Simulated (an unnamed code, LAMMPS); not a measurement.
# How settings change the result for liquid propylene carbonate at 340 K (221 atoms), part 4 of 4

One fixed geometry of liquid propylene carbonate at 340 K (221 atoms) is solved on a ladder of settings. A setting counts as converged where the r.m.s. difference of forces stays under 1 % of the r.m.s. force.

unnamed code; Kohn-Sham DFT, PBE+D4, PAW (set soft_2), plane waves.

The cell: 68 C, 51 O and 102 H. The network of contacts between molecules at the start is that of the classical potential that made the cell. The density was typed from a rule of thumb and may lie off the real one at this temperature. The Brillouin zone is sampled at Γ only, in a cell whose shortest periodic width is 13 Å.

So far, density (g/cm³): step 9 (what the reference run shows) 1.2.

## Step 10: Structure statistics

These statistics describe the geometry on which the runs were made.

Density 1.2 g/cm³, 10.87 Å³ an atom.

Pair distribution functions g(r), in bins of 0.2 Å:

| r (Å) | total | H-H | H-C | H-O | C-C | C-O | O-O |
| --- | --- | --- | --- | --- | --- | --- | --- |
| 0.90 | 0.04 | 0.00 | 0.14 | 0.00 | 0.00 | 0.00 | 0.00 |
| 1.10 | 3.37 | 0.00 | 11.75 | 0.00 | 0.00 | 0.20 | 0.00 |
| 1.30 | 1.27 | 0.00 | 0.00 | 0.00 | 0.00 | 8.90 | 0.00 |
| 1.50 | 1.13 | 0.00 | 0.00 | 0.00 | 6.22 | 3.80 | 0.00 |
| 1.70 | 0.61 | 2.88 | 0.00 | 0.00 | 0.00 | 0.00 | 0.00 |
| 1.90 | 0.36 | 1.19 | 0.04 | 0.44 | 0.00 | 0.00 | 0.00 |
| 2.10 | 1.38 | 0.28 | 2.74 | 1.80 | 1.23 | 0.06 | 0.62 |
| 2.30 | 1.42 | 1.27 | 0.79 | 0.27 | 1.79 | 2.40 | 6.71 |
| 2.50 | 0.74 | 1.32 | 0.39 | 1.12 | 0.86 | 0.18 | 0.00 |
| 2.70 | 0.91 | 1.41 | 0.89 | 1.54 | 0.12 | 0.00 | 0.30 |
| 2.90 | 0.74 | 0.78 | 0.80 | 1.27 | 0.24 | 0.29 | 0.35 |
| 3.10 | 0.90 | 0.88 | 1.10 | 1.39 | 0.21 | 0.49 | 0.37 |
| 3.30 | 0.87 | 0.64 | 0.98 | 1.06 | 0.15 | 1.42 | 0.20 |
| 3.50 | 0.91 | 0.93 | 0.83 | 0.88 | 0.50 | 1.40 | 0.79 |
| 3.70 | 0.84 | 0.80 | 0.89 | 0.99 | 0.66 | 0.80 | 0.54 |
| 3.90 | 0.94 | 0.85 | 1.02 | 0.93 | 0.84 | 0.98 | 0.93 |
| 4.10 | 0.93 | 0.94 | 0.96 | 0.98 | 0.96 | 0.86 | 0.70 |
| 4.30 | 1.00 | 0.88 | 0.85 | 1.30 | 1.07 | 0.91 | 1.11 |
| 4.50 | 0.92 | 0.75 | 0.86 | 1.20 | 1.04 | 0.84 | 0.84 |
| 4.70 | 0.97 | 0.94 | 0.92 | 1.03 | 1.10 | 0.87 | 1.12 |
| 4.90 | 1.06 | 1.05 | 1.04 | 1.03 | 1.38 | 1.03 | 0.86 |
| 5.10 | 1.10 | 0.98 | 1.10 | 1.14 | 1.04 | 1.29 | 1.10 |
| 5.30 | 1.05 | 1.01 | 0.96 | 1.01 | 1.13 | 1.35 | 1.02 |
| 5.50 | 1.01 | 0.92 | 1.02 | 0.91 | 1.17 | 1.01 | 1.38 |
| 5.70 | 1.03 | 0.99 | 1.02 | 0.99 | 1.21 | 1.11 | 0.91 |
| 5.90 | 1.02 | 1.04 | 1.02 | 0.94 | 1.25 | 1.03 | 0.99 |
| 6.10 | 1.05 | 1.05 | 1.11 | 0.93 | 1.09 | 1.11 | 0.93 |
| 6.30 | 1.06 | 1.22 | 1.02 | 0.99 | 0.97 | 1.06 | 1.13 |

Bonds by pair of elements; cutoffs follow the first minimum of g(r), held within bounds set by covalent radii, and pairs that aren't listed don't count as bonded:

| pair A-B | cutoff (Å) | bonds | mean length (Å) | spread (Å) | shortest (Å) | B about A | A about B |
| --- | --- | --- | --- | --- | --- | --- | --- |
| H-C | 1.34 | 102 | 1.09 | 0.033 | 0.988 | 1 | 1.5 |
| C-C | 1.85 | 34 | 1.50 | 0.039 | 1.41 | 1 | 1 |
| C-O | 1.73 | 85 | 1.35 | 0.075 | 1.19 | 1.25 | 1.67 |

How many atoms have how many bonded neighbours:

| element | mean | 1 | 2 | 3 | 4 |
| --- | --- | --- | --- | --- | --- |
| C | 3.75 | 0 | 0 | 17 | 51 |
| H | 1 | 102 | 0 | 0 | 0 |
| O | 1.67 | 17 | 34 | 0 | 0 |

Rings of the network by King's shortest-path rule, up to 12 atoms, one path for each pair of neighbours; H, halogens, alkali and alkaline-earth atoms are left out, and the last column divides by all other atoms, bonded or not:

| ring size (atoms) | rings | per network atom |
| --- | --- | --- |
| 5 | 17 | 0.143 |

First main peaks of g(r), for some of the pairs, lie near 1.8 Å (H-H), 1.1 Å (H-C), 1.5 Å (C-C), 1.4 Å (C-O) and 2.3 Å (O-O). Counting bonds as in the table, 75 % of C atoms have 4, all H atoms have 1 and 67 % of O atoms have 2 bonded neighbours. All rings counted have 5 atoms.

A closer look about C174, which bears the longest force: 9 atoms, nearest first, numbered in the order of the input, with positions taken from that point.

| atom | x | y | z | distance (Å) | bonds | Löwdin charge (e) | Fx | Fy | Fz (eV/Å) |
| --- | --- | --- | --- | --- | --- | --- | --- | --- | --- |
| C174 | 0.00 | 0.00 | 0.00 | 0.00 | 3 | 0.70 | -3.23 | 0.93 | -4.04 |
| O175 | -0.73 | -0.30 | -0.96 | 1.24 | 1 | -0.44 | 0.82 | -0.22 | 1.79 |
| O176 | 1.13 | -0.57 | 0.29 | 1.30 | 2 | -0.23 | 0.03 | -1.76 | -0.41 |
| O173 | -0.20 | 1.17 | 0.68 | 1.36 | 2 | -0.26 | -2.55 | -1.24 | -2.01 |
| C171 | 1.64 | 0.13 | 1.39 | 2.15 | 4 | 0.11 | 1.83 | 1.58 | 0.93 |
| C172 | 1.01 | 1.50 | 1.18 | 2.16 | 4 | -0.08 | 0.65 | -0.11 | 3.71 |
| H180 | 1.19 | -0.22 | 2.33 | 2.63 | 1 | 0.19 | 0.62 | -0.63 | -0.33 |
| H140 | -0.52 | -2.66 | 0.03 | 2.71 | 1 | 0.21 | -0.40 | -0.69 | -0.27 |
| H181 | 1.56 | 2.16 | 0.60 | 2.73 | 1 | 0.19 | 1.04 | 1.28 | -1.41 |

The column of bonds counts only the pairs H-C within 1.34 Å, C-C within 1.85 Å, C-O within 1.73 Å; other neighbours, such as metal atoms beside each other in a compound, aren't counted, and periodic images can show an atom twice.

## Step 11: Results

| Item | Value |
| --- | --- |
| free energy per atom | -215.4202 eV/atom |
| pressure | 3.546 GPa |
| r.m.s. force component | 1.099 eV/Å |
| gap (highest filled to lowest empty level) | 4.71 eV |
| wall time of the 5 DFT runs | 15 min |

**Reading.** Tightening the reference moves its forces by 7.0e-4 % with the preset high at the same cutoff, within the tolerance. No finished run tests a higher cutoff or a denser k-mesh on its own, so convergence there is open. Of the other numerical variants, support functions high (0.55 %) stays within 1 % of the reference. The change to functional HSE06+D4 moves the forces by 331 meV/Å r.m.s. (30 %). At 221 atoms the run with support functions high takes roughly 13 times the time of plane waves (whose run also made extra analyses, so the like-for-like ratio is larger), in 19 SCF cycles against 11. In energy the support functions at preset levels lie below plane waves at 420 eV. Their grid holds more waves than that cutoff, so part of the difference is likely the reference's own basis error. The gap changes by +1.78 eV with HSE06 (besides, the parameters of the dispersion term change with the functional).

In the run with charge -1 (smearing 0.025 eV, spin polarised): the moment of 0.73 μB falls short of a whole electron because smearing spreads the odd electron over both spins. In the reference run: between filled and empty levels lie 4.71 eV (at Γ alone); a semilocal functional tends to put such gaps too low. In a disordered cell it changes from sample to sample and from frame to frame. Counting bonds as in the table, 75 % of C atoms have 4, all H atoms have 1 and 67 % of O atoms have 2 bonded neighbours.

**Limits.** In the spin-polarised runs the search for a state of lower energy was switched off. The force components of 1.1 eV/Å r.m.s. hold both thermal displacement and the mismatch between the potential that made the cell and DFT, above all in bond lengths inside molecules. The pressure of 3.5 GPa is that of one thermal frame, in which the classical model's bond lengths enter as well as the volume, without the kinetic term and with the strain of bonds inside molecules. Charged cells carry a uniform neutralising background, with no correction for images.

Measured cost of this study's runs, whether or not they are used above (H6C4O3, 221 atoms), on shared hosts:

| program | run | level | charge | k-mesh | cutoff | hardware | runs | wall time |
| --- | --- | --- | --- | --- | --- | --- | --- | --- |
| unnamed code | SCF and DOS | PBE+D4 | 0 | 1×1×1 | 420 eV | 8 threads of Intel Xeon Platinum 8488C (Sapphire Rapids) | 2 | 26 to 27 s each |
| unnamed code | SCF and DOS | HSE06+D4 | 0 | 1×1×1 | 420 eV | 8 threads of Intel Xeon Platinum 8488C (Sapphire Rapids) | 1 | 6.8 min |
| unnamed code | SCF and DOS | PBE+D4, high-accuracy support functions | 0 | 1×1×1 | 631 eV | 8 threads of Intel Xeon Platinum 8488C (Sapphire Rapids) | 1 | 5.7 min |
| unnamed code | SCF and DOS | PBE+D4, spin-polarised | -1 | 1×1×1 | 420 eV | 8 threads of Intel Xeon Platinum 8488C (Sapphire Rapids) | 1 | 89 s |

[Hosts, paths, dates, database ids (printed as entryN), source tags and the programs' standing remarks are cut or masked in the printed files.]
